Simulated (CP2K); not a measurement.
# NEXAFS of acetyl fluoride from linear-response TDDFT, part 2 of 2

Aim: the absorption lines of gas-phase acetyl fluoride (F K and C K edges), atom by atom, and how they depend on functional, basis and the core-level correction.

CP2K 2026.2; core excitations of acetyl fluoride by linear-response TDDFT with core-valence separation.

So far. Step 2 (Relaxing the start structure): The optimisation converged. Bond lengths (Å): C1–C2 1.497, C2–F3 1.399, C2–O4 1.197, C–H 1.094 to 1.100. Step 4 (GW2X correction, F K edge): Against PBEh(45%) in aug-cc-pVDZ, the leading line moves by +5.98 eV, to 688.20 eV.

## (5) C K edge, PBEh(45%), aug-cc-pVDZ

Level of this step: core excitations by linear-response TDDFT with core-valence separation, all-electron GAPW, PBEh(45%) (CP2K).

One atom of each bonding pattern is excited: C1 (bonded to C and 3 H) and C2 (bonded to C, F and O).

Contents of run.inp:

```
&GLOBAL
  PROJECT mol
  RUN_TYPE ENERGY
  PRINT_LEVEL LOW
  PREFERRED_DIAG_LIBRARY SCALAPACK
&END GLOBAL
&FORCE_EVAL
  &DFT
    BASIS_SET_FILE_NAME EMSL_BASIS_SETS
    POTENTIAL_FILE_NAME POTENTIAL
    AUTO_BASIS RI_XAS MEDIUM
    CHARGE 0
    &MGRID
      CUTOFF 300
      REL_CUTOFF 50
      NGRIDS 5
    &END MGRID
    &QS
      METHOD GAPW
    &END QS
    &POISSON
      PERIODIC NONE
      PSOLVER WAVELET
    &END POISSON
    &SCF
      SCF_GUESS RESTART
      EPS_SCF 1.0E-07
      MAX_SCF 60
    &END SCF
    &XC
      &XC_FUNCTIONAL
        &HYB_GGA_XC_PBEH
          _BETA 0.45
        &END HYB_GGA_XC_PBEH
      &END XC_FUNCTIONAL
      &HF
        FRACTION 0.45
        &MEMORY
          MAX_MEMORY 3600
        &END MEMORY
      &END HF
    &END XC
    &XAS_TDP
      &DONOR_STATES
        DEFINE_EXCITED BY_INDEX
        ATOM_LIST 1 2
        STATE_TYPES 1s 1s
        N_SEARCH 4
        LOCALIZE
      &END DONOR_STATES
      TAMM_DANCOFF T
      N_EXCITED 30
      GRID C 150 200
      &KERNEL
        RI_REGION 3
        &XC_FUNCTIONAL
          &HYB_GGA_XC_PBEH
            _BETA 0.45
          &END HYB_GGA_XC_PBEH
        &END XC_FUNCTIONAL
        &EXACT_EXCHANGE
          FRACTION 0.45
        &END EXACT_EXCHANGE
      &END KERNEL
    &END XAS_TDP
    &LOCALIZE
    &END LOCALIZE
  &END DFT
  &SUBSYS
    &CELL
      ABC 11 11 11
      PERIODIC NONE
    &END CELL
    &TOPOLOGY
      &CENTER_COORDINATES
      &END CENTER_COORDINATES
    &END TOPOLOGY
    &COORD
      C    -0.649152   -0.136578   -0.025647
      C     0.792399    0.267578   -0.004124
      F     1.629751   -0.845507    0.123748
      O     1.262660    1.366942   -0.062440
      H    -1.065729    0.025970    0.979118
      H    -0.774966   -1.190040   -0.290581
      H    -1.194962    0.511635   -0.720073
    &END COORD
    &KIND C
      BASIS_SET aug-cc-pVDZ
      POTENTIAL ALL
    &END KIND
    &KIND F
      BASIS_SET aug-cc-pVDZ
      POTENTIAL ALL
    &END KIND
    &KIND O
      BASIS_SET aug-cc-pVDZ
      POTENTIAL ALL
    &END KIND
    &KIND H
      BASIS_SET aug-cc-pVDZ
      POTENTIAL ALL
    &END KIND
  &END SUBSYS
&END FORCE_EVAL
```

The run is started by

```sh
$ OMP_NUM_THREADS=2 cp2k.psmp -i run.inp -o run.out
```

Numbers of over 12 decimals in the logs are rounded to 6 here.

What it wrote:

```text
 [... SCF ...]
 Total energy:                                              -252.868569
 [...]
  # Start of calculations for donor state of type 1s for atom   1 of kind C
    The following localized MO(s) have been associated with the donor state(s)
    based on the overlap with the components of a minimal STO basis:
                                             Spin   MO index     overlap(sum)
                                                1          4          0.99193
[...]
Mulliken population analysis retricted to the associated MO(s) yields:
                                                  Spin  MO index     charge
                                                     1         3      0.997
    Calculations done:
    First singlet XAS excitation energy (eV):                283.805839
  !===========================================================================!
  !     End of TDDFPT driven X-rays absorption spectroscopy calculations      !
  !===========================================================================!
 ENERGY| Total FORCE_EVAL ( QS ) energy [hartree]           -252.868569
```

It took 15 s on 2 threads of Arm Neoverse V1, shared host; peak memory 1.1 GiB; 24 s of CPU time.

119 basis functions. The leading line of an atom is its first one with 35 % of the strongest within 2.5 eV of its lowest line over the strength cut. The first lines with a strength over 0.0015, states within 0.01 eV together:

| atom | energy (eV) | states | strength, one atom |
| --- | --- | --- | --- |
| C1 (bonded to C and 3 H) | 284.48 | 1 | 0.0035 |
|  | 285.31 | 1 | 0.0273 |
|  | 285.53 | 1 | 0.0247 |
|  | 286.10 | 1 | 0.0037 |
|  | 286.32 | 1 | 0.0231 |
|  | 287.08 | 1 | 0.0063 |
|  | 287.26 | 1 | 0.0066 |
| C2 (bonded to C, F and O) | 283.81 | 1 | 0.0782 |
|  | 288.38 | 1 | 0.0354 |
|  | 289.58 | 1 | 0.0224 |
|  | 290.42 | 1 | 0.0031 |
|  | 290.48 | 1 | 0.0040 |
|  | 291.19 | 1 | 0.0088 |
|  | 291.48 | 1 | 0.0036 |

On this uncorrected scale the thresholds (GW2X ionisation energy less its shift, from the run below) lie at C1 287.0 and C2 291.1 eV; lines above them are discretised continuum.

Broadened with Gaussians of full width 0.5 eV, alike atoms added (oscillator strength per eV; rows of zeros left out):

| E (eV) | sum | C1 | C2 |
| --- | --- | --- | --- |
| 283.00 | 0.001 | 0.000 | 0.000 |
| 283.25 | 0.006 | 0.001 | 0.005 |
| 283.50 | 0.053 | 0.001 | 0.052 |
| 283.75 | 0.142 | 0.000 | 0.141 |
| 284.00 | 0.097 | 0.001 | 0.097 |
| 284.25 | 0.020 | 0.004 | 0.017 |
| 284.50 | 0.007 | 0.007 | 0.001 |
| 284.75 | 0.005 | 0.005 | 0.000 |
| 285.00 | 0.020 | 0.020 | 0.000 |
| 285.25 | 0.068 | 0.068 | 0.000 |
| 285.50 | 0.080 | 0.080 | 0.000 |
| 285.75 | 0.037 | 0.037 | 0.000 |
| 286.00 | 0.024 | 0.024 | 0.000 |
| 286.25 | 0.046 | 0.046 | 0.000 |
| 286.50 | 0.032 | 0.032 | 0.000 |
| 286.75 | 0.010 | 0.010 | 0.000 |
| 287.00 | 0.017 | 0.017 | 0.000 |
| 287.25 | 0.021 | 0.021 | 0.000 |
| 287.50 | 0.012 | 0.012 | 0.000 |
| 287.75 | 0.020 | 0.019 | 0.001 |
| 288.00 | 0.058 | 0.045 | 0.013 |
| 288.25 | 0.110 | 0.056 | 0.055 |
| 288.50 | 0.089 | 0.032 | 0.057 |
| 288.75 | 0.022 | 0.007 | 0.015 |
| 289.00 | 0.002 | 0.000 | 0.002 |
| 289.25 | 0.013 | 0.001 | 0.012 |
| 289.50 | 0.041 | 0.003 | 0.039 |
| 289.75 | 0.034 | 0.003 | 0.031 |
| 290.00 | 0.015 | 0.007 | 0.008 |
| 290.25 | 0.018 | 0.009 | 0.009 |
| 290.50 | 0.016 | 0.003 | 0.013 |
| 290.75 | 0.008 | 0.001 | 0.007 |
| 291.00 | 0.014 | 0.002 | 0.012 |
| 291.25 | 0.021 | 0.002 | 0.020 |
| 291.50 | 0.016 | 0.001 | 0.014 |
| 291.75 | 0.017 | 0.005 | 0.013 |
| 292.00 | 0.027 | 0.013 | 0.014 |
| 292.25 | 0.019 | 0.010 | 0.008 |
| 292.50 | 0.012 | 0.006 | 0.006 |
| 292.75 | 0.011 | 0.008 | 0.003 |
| 293.00 | 0.017 | 0.012 | 0.004 |
| 293.25 | 0.040 | 0.027 | 0.013 |
| 293.50 | 0.066 | 0.025 | 0.042 |
| 293.75 | 0.060 | 0.012 | 0.049 |
| 294.00 | 0.027 | 0.011 | 0.015 |
| 294.25 | 0.021 | 0.017 | 0.004 |
| 294.50 | 0.049 | 0.040 | 0.009 |
| 294.75 | 0.042 | 0.033 | 0.009 |
| 295.00 | 0.012 | 0.009 | 0.003 |
| 295.25 | 0.005 | 0.004 | 0.001 |
| 295.50 | 0.005 | 0.002 | 0.002 |
| 295.75 | 0.013 | 0.002 | 0.011 |

## (6) GW2X correction, C K edge

Changed: GW2X switched on. The orbitals of the earlier run with this functional and basis are copied in, so most of the SCF is skipped.

Changes to run.inp since step 5:

```diff
@@ -64,2 +64,4 @@
       &END KERNEL
+      &GW2X
+      &END GW2X
     &END XAS_TDP
```

What it wrote:

```text
 [... SCF ...]
 Total energy:                                              -252.868569
 [...]
  # Start of calculations for donor state of type 1s for atom   1 of kind C
    The following localized MO(s) have been associated with the donor state(s)
    based on the overlap with the components of a minimal STO basis:
                                             Spin   MO index     overlap(sum)
                                                1          4          0.99193
[...]
3                        0.004721
      Final GW2X shift for this donor MO (eV):   7.205187
    Calculations done:
    First singlet XAS excitation energy (eV):                291.011025
    Ionization potentials for XPS (GW2X):                    298.270378
  !===========================================================================!
  !     End of TDDFPT driven X-rays absorption spectroscopy calculations      !
  !===========================================================================!
 ENERGY| Total FORCE_EVAL ( QS ) energy [hartree]           -251.815571
```

Wall time 15 s (2 threads); peak memory 1.1 GiB; 24 s of CPU time.

The closing ENERGY line (-251.816 Ha) differs from the SCF total energy (-252.869 Ha); it is printed after the GW2X step and isn't used here.

Against PBEh(45%) in aug-cc-pVDZ, the leading lines move by +6.68 eV (C1, to 291.99) and +7.20 eV (C2, to 291.01).

| atom | GW2X shift (eV) | core ionisation energy (eV) | leading line (eV) | term value (eV) |
| --- | --- | --- | --- | --- |
| C1 | 6.68 | 293.67 | 291.99 | 1.68 |
| C2 | 7.21 | 298.27 | 291.01 | 7.26 |

## (7) Another functional, F K edge

Changed: functional from PBEh(45%) to PBE.

Contents of run.inp:

```
&GLOBAL
  PROJECT mol
  RUN_TYPE ENERGY
  PRINT_LEVEL LOW
  PREFERRED_DIAG_LIBRARY SCALAPACK
&END GLOBAL
&FORCE_EVAL
  &DFT
    BASIS_SET_FILE_NAME EMSL_BASIS_SETS
    POTENTIAL_FILE_NAME POTENTIAL
    AUTO_BASIS RI_XAS MEDIUM
    CHARGE 0
    &MGRID
      CUTOFF 300
      REL_CUTOFF 50
      NGRIDS 5
    &END MGRID
    &QS
      METHOD GAPW
    &END QS
    &POISSON
      PERIODIC NONE
      PSOLVER WAVELET
    &END POISSON
    &SCF
      SCF_GUESS ATOMIC
      EPS_SCF 1.0E-07
      MAX_SCF 60
    &END SCF
    &XC
      &XC_FUNCTIONAL
        &PBE
        &END PBE
      &END XC_FUNCTIONAL
    &END XC
    &XAS_TDP
      &DONOR_STATES
        DEFINE_EXCITED BY_INDEX
        ATOM_LIST 3
        STATE_TYPES 1s
        N_SEARCH 4
        LOCALIZE
      &END DONOR_STATES
      TAMM_DANCOFF T
      N_EXCITED 30
      GRID F 150 200
      &KERNEL
        RI_REGION 3
        &XC_FUNCTIONAL
          &PBE
          &END PBE
        &END XC_FUNCTIONAL
      &END KERNEL
    &END XAS_TDP
    &LOCALIZE
    &END LOCALIZE
  &END DFT
  &SUBSYS
    &CELL
      ABC 11 11 11
      PERIODIC NONE
    &END CELL
    &TOPOLOGY
      &CENTER_COORDINATES
      &END CENTER_COORDINATES
    &END TOPOLOGY
    &COORD
      C    -0.649152   -0.136578   -0.025647
      C     0.792399    0.267578   -0.004124
      F     1.629751   -0.845507    0.123748
      O     1.262660    1.366942   -0.062440
      H    -1.065729    0.025970    0.979118
      H    -0.774966   -1.190040   -0.290581
      H    -1.194962    0.511635   -0.720073
    &END COORD
    &KIND C
      BASIS_SET aug-cc-pVDZ
      POTENTIAL ALL
    &END KIND
    &KIND F
      BASIS_SET aug-cc-pVDZ
      POTENTIAL ALL
    &END KIND
    &KIND O
      BASIS_SET aug-cc-pVDZ
      POTENTIAL ALL
    &END KIND
    &KIND H
      BASIS_SET aug-cc-pVDZ
      POTENTIAL ALL
    &END KIND
  &END SUBSYS
&END FORCE_EVAL
```

What it wrote:

```text
 [... SCF ...]
 Total energy:                                              -252.861001
 [...]
  # Start of calculations for donor state of type 1s for atom   3 of kind F
    The following localized MO(s) have been associated with the donor state(s)
    based on the overlap with the components of a minimal STO basis:
                                             Spin   MO index     overlap(sum)
                                                1          1          0.99760
    The next best overlap for spin 1 is 0.00000 for MO with index    1
    Mulliken population analysis retricted to the associated MO(s) yields:
                                                  Spin  MO index     charge
                                                     1         1      0.998
    Calculations done:
    First singlet XAS excitation energy (eV):                659.532501
  !===========================================================================!
  !     End of TDDFPT driven X-rays absorption spectroscopy calculations      !
  !===========================================================================!
 ENERGY| Total FORCE_EVAL ( QS ) energy [hartree]           -252.861001
```

It took 22 s on 2 threads; peak memory 0.9 GiB; 38 s of CPU time.

Against PBEh(45%) in aug-cc-pVDZ, the leading line moves by -22.69 eV, to 659.53 eV; the strength of F3's goes from 0.0116 to 0.0074. The next line of F3 over the strength cut lies 3.95 eV higher, against 1.45.

## (8) Another functional, C K edge

Changed: functional from PBEh(45%) to PBE. The orbitals of the earlier run with this functional and basis are copied in, so most of the SCF is skipped.

Changes to run.inp since step 5:

```diff
@@ -31,12 +31,5 @@
       &XC_FUNCTIONAL
-        &HYB_GGA_XC_PBEH
-          _BETA 0.45
-        &END HYB_GGA_XC_PBEH
+        &PBE
+        &END PBE
       &END XC_FUNCTIONAL
-      &HF
-        FRACTION 0.45
-        &MEMORY
-          MAX_MEMORY 3600
-        &END MEMORY
-      &END HF
     &END XC
@@ -56,9 +49,5 @@
         &XC_FUNCTIONAL
-          &HYB_GGA_XC_PBEH
-            _BETA 0.45
-          &END HYB_GGA_XC_PBEH
+          &PBE
+          &END PBE
         &END XC_FUNCTIONAL
-        &EXACT_EXCHANGE
-          FRACTION 0.45
-        &END EXACT_EXCHANGE
       &END KERNEL
```

What it wrote:

```text
 [... SCF ...]
 Total energy:                                              -252.861001
 [...]
  # Start of calculations for donor state of type 1s for atom   1 of kind C
    The following localized MO(s) have been associated with the donor state(s)
    based on the overlap with the components of a minimal STO basis:
                                             Spin   MO index     overlap(sum)
                                                1          4          0.98878
[...]
Mulliken population analysis retricted to the associated MO(s) yields:
                                                  Spin  MO index     charge
                                                     1         3      0.996
    Calculations done:
    First singlet XAS excitation energy (eV):                272.320260
  !===========================================================================!
  !     End of TDDFPT driven X-rays absorption spectroscopy calculations      !
  !===========================================================================!
 ENERGY| Total FORCE_EVAL ( QS ) energy [hartree]           -252.861001
```

Run time: 8.7 s. Hardware: 2 threads; peak memory 0.91 GiB.

Against PBEh(45%) in aug-cc-pVDZ, the leading line moves by -11.49 eV, to 272.32 eV; the strength of C2's goes from 0.0782 to 0.0493. For C1 the rule picks another line of the list in the two runs, so no shift is given. The next line of C2 over the strength cut lies 2.18 eV higher, against 4.57.

## (9) Another basis, F K edge

Changed: basis from aug-cc-pVDZ to 6-31G*.

Contents of run.inp:

```
&GLOBAL
  PROJECT mol
  RUN_TYPE ENERGY
  PRINT_LEVEL LOW
  PREFERRED_DIAG_LIBRARY SCALAPACK
&END GLOBAL
&FORCE_EVAL
  &DFT
    BASIS_SET_FILE_NAME EMSL_BASIS_SETS
    POTENTIAL_FILE_NAME POTENTIAL
    AUTO_BASIS RI_XAS MEDIUM
    CHARGE 0
    &MGRID
      CUTOFF 300
      REL_CUTOFF 50
      NGRIDS 5
    &END MGRID
    &QS
      METHOD GAPW
    &END QS
    &POISSON
      PERIODIC NONE
      PSOLVER WAVELET
    &END POISSON
    &SCF
      SCF_GUESS ATOMIC
      EPS_SCF 1.0E-07
      MAX_SCF 60
    &END SCF
    &XC
      &XC_FUNCTIONAL
        &HYB_GGA_XC_PBEH
          _BETA 0.45
        &END HYB_GGA_XC_PBEH
      &END XC_FUNCTIONAL
      &HF
        FRACTION 0.45
        &MEMORY
          MAX_MEMORY 3600
        &END MEMORY
      &END HF
    &END XC
    &XAS_TDP
      &DONOR_STATES
        DEFINE_EXCITED BY_INDEX
        ATOM_LIST 3
        STATE_TYPES 1s
        N_SEARCH 4
        LOCALIZE
      &END DONOR_STATES
      TAMM_DANCOFF T
      N_EXCITED 30
      GRID F 150 200
      &KERNEL
        RI_REGION 3
        &XC_FUNCTIONAL
          &HYB_GGA_XC_PBEH
            _BETA 0.45
          &END HYB_GGA_XC_PBEH
        &END XC_FUNCTIONAL
        &EXACT_EXCHANGE
          FRACTION 0.45
        &END EXACT_EXCHANGE
      &END KERNEL
    &END XAS_TDP
    &LOCALIZE
    &END LOCALIZE
  &END DFT
  &SUBSYS
    &CELL
      ABC 11 11 11
      PERIODIC NONE
    &END CELL
    &TOPOLOGY
      &CENTER_COORDINATES
      &END CENTER_COORDINATES
    &END TOPOLOGY
    &COORD
      C    -0.649152   -0.136578   -0.025647
      C     0.792399    0.267578   -0.004124
      F     1.629751   -0.845507    0.123748
      O     1.262660    1.366942   -0.062440
      H    -1.065729    0.025970    0.979118
      H    -0.774966   -1.190040   -0.290581
      H    -1.194962    0.511635   -0.720073
    &END COORD
    &KIND C
      BASIS_SET 6-31G*
      POTENTIAL ALL
    &END KIND
    &KIND F
      BASIS_SET 6-31G*
      POTENTIAL ALL
    &END KIND
    &KIND O
      BASIS_SET 6-31G*
      POTENTIAL ALL
    &END KIND
    &KIND H
      BASIS_SET 6-31G*
      POTENTIAL ALL
    &END KIND
  &END SUBSYS
&END FORCE_EVAL
```

What it wrote:

```text
 [... SCF ...]
 Total energy:                                              -252.826950
 [...]
  # Start of calculations for donor state of type 1s for atom   3 of kind F
    The following localized MO(s) have been associated with the donor state(s)
    based on the overlap with the components of a minimal STO basis:
                                             Spin   MO index     overlap(sum)
                                                1          1          0.99902
    The next best overlap for spin 1 is 0.00000 for MO with index    1
    Mulliken population analysis retricted to the associated MO(s) yields:
                                                  Spin  MO index     charge
                                                     1         1      0.999
    Calculations done:
    First singlet XAS excitation energy (eV):                681.947920
  !===========================================================================!
  !     End of TDDFPT driven X-rays absorption spectroscopy calculations      !
  !===========================================================================!
 ENERGY| Total FORCE_EVAL ( QS ) energy [hartree]           -252.826950
```

Wall time 16 s (2 threads); peak memory 0.97 GiB.

For F3 the rule picks another line of the list in the two runs, so no shift is given.

| atom | energy (eV) | states | strength, one atom |
| --- | --- | --- | --- |
| F3 (bonded to C) | 681.95 | 1 | 0.0110 |
|  | 683.68 | 1 | 0.0386 |
|  | 688.48 | 1 | 0.0016 |
|  | 690.46 | 1 | 0.0017 |

## (10) Another basis, C K edge

Changed: basis from aug-cc-pVDZ to 6-31G*. The orbitals of the earlier run with this functional and basis are copied in, so most of the SCF is skipped.

Changes to run.inp since step 5:

```diff
@@ -87,3 +87,3 @@
     &KIND C
-      BASIS_SET aug-cc-pVDZ
+      BASIS_SET 6-31G*
       POTENTIAL ALL
@@ -91,3 +91,3 @@
     &KIND F
-      BASIS_SET aug-cc-pVDZ
+      BASIS_SET 6-31G*
       POTENTIAL ALL
@@ -95,3 +95,3 @@
     &KIND O
-      BASIS_SET aug-cc-pVDZ
+      BASIS_SET 6-31G*
       POTENTIAL ALL
@@ -99,3 +99,3 @@
     &KIND H
-      BASIS_SET aug-cc-pVDZ
+      BASIS_SET 6-31G*
       POTENTIAL ALL
```

What it wrote:

```text
 [... SCF ...]
 Total energy:                                              -252.826950
 [...]
  # Start of calculations for donor state of type 1s for atom   1 of kind C
    The following localized MO(s) have been associated with the donor state(s)
    based on the overlap with the components of a minimal STO basis:
                                             Spin   MO index     overlap(sum)
                                                1          4          0.99744
[...]
Mulliken population analysis retricted to the associated MO(s) yields:
                                                  Spin  MO index     charge
                                                     1         3      1.001
    Calculations done:
    First singlet XAS excitation energy (eV):                283.848865
  !===========================================================================!
  !     End of TDDFPT driven X-rays absorption spectroscopy calculations      !
  !===========================================================================!
 ENERGY| Total FORCE_EVAL ( QS ) energy [hartree]           -252.826950
```

Run time: 7.5 s. Hardware: 2 threads; peak memory 0.98 GiB.

Against PBEh(45%) in aug-cc-pVDZ, the leading line moves by +0.04 eV, to 283.85 eV. For C1 the rule picks another line of the list in the two runs, so no shift is given. The next line of C2 over the strength cut lies 5.11 eV higher, against 4.57.

| atom | energy (eV) | states | strength, one atom |
| --- | --- | --- | --- |
| C1 (bonded to C and 3 H) | 285.75 | 1 | 0.0315 |
|  | 285.87 | 1 | 0.0248 |
|  | 286.48 | 1 | 0.0496 |
|  | 287.08 | 1 | 0.0275 |
| C2 (bonded to C, F and O) | 283.85 | 1 | 0.0779 |
|  | 288.96 | 1 | 0.0569 |
|  | 291.67 | 1 | 0.0079 |
|  | 292.25 | 1 | 0.0182 |

## (11) The F K edge level by level

| level | exact exchange (%) | F3 (eV) |
| --- | --- | --- |
| PBE | 0 | 659.53 |
| PBEh(45%) | 45 | 682.22 |
| PBEh(45%) + GW2X | 45 | 688.20 |

Leading lines.

## (12) The C K edge level by level

| level | exact exchange (%) | C1 (eV) | C2 (eV) |
| --- | --- | --- | --- |
| PBE | 0 | 270.83 | 272.32 |
| PBEh(45%) | 45 | 285.31* | 283.81 |
| PBEh(45%) + GW2X | 45 | 291.99* | 291.01 |

Leading lines; a star marks one with a weaker line over the strength cut below it.

## (13) Results

```yaml
f_1s_ionisation_energy_pbeh_45_gw2x: F3 692.40 eV
c_1s_ionisation_energy_pbeh_45_gw2x: C1 293.67 and C2 298.27 eV
f_k_edge_leading_lines_pbeh_45_gw2x: F3 688.20 eV
c_k_edge_leading_lines_pbeh_45_gw2x: C1 291.99 eV and C2 291.01 eV
```

In words: At the F K edge the leading line of F3 moves from 659.5 eV (PBE) to 682.2 eV (PBEh(45%)); with GW2X it lies at 688.2 eV (PBEh(45%)). At PBEh(45%) + GW2X the leading lines run from C2 (bonded to C, F and O) to C1 (bonded to C and 3 H) over 0.98 eV. Lines are vertical, at one geometry, with no vibrational structure. GW2X ionisation energies and lines can be off by 1 to 2 eV either way, and a good line position may hide errors that cancel. These values hold no scalar relativity, about 0.7 eV for F 1s. Rydberg lines, and the discretised continuum above threshold, depend on the basis and the box.

[Banner, clock and machine lines of the logs are left out without a mark of their own.]

[Logs are printed without paths, hosts, clocks, repeated set-up lines and the standing remarks that a program may print on its own settings, such as how far it seeks lower states.]

[Hosts, paths, dates, database ids (printed as entryN), source tags and the programs' standing remarks are cut or masked in the printed files.]
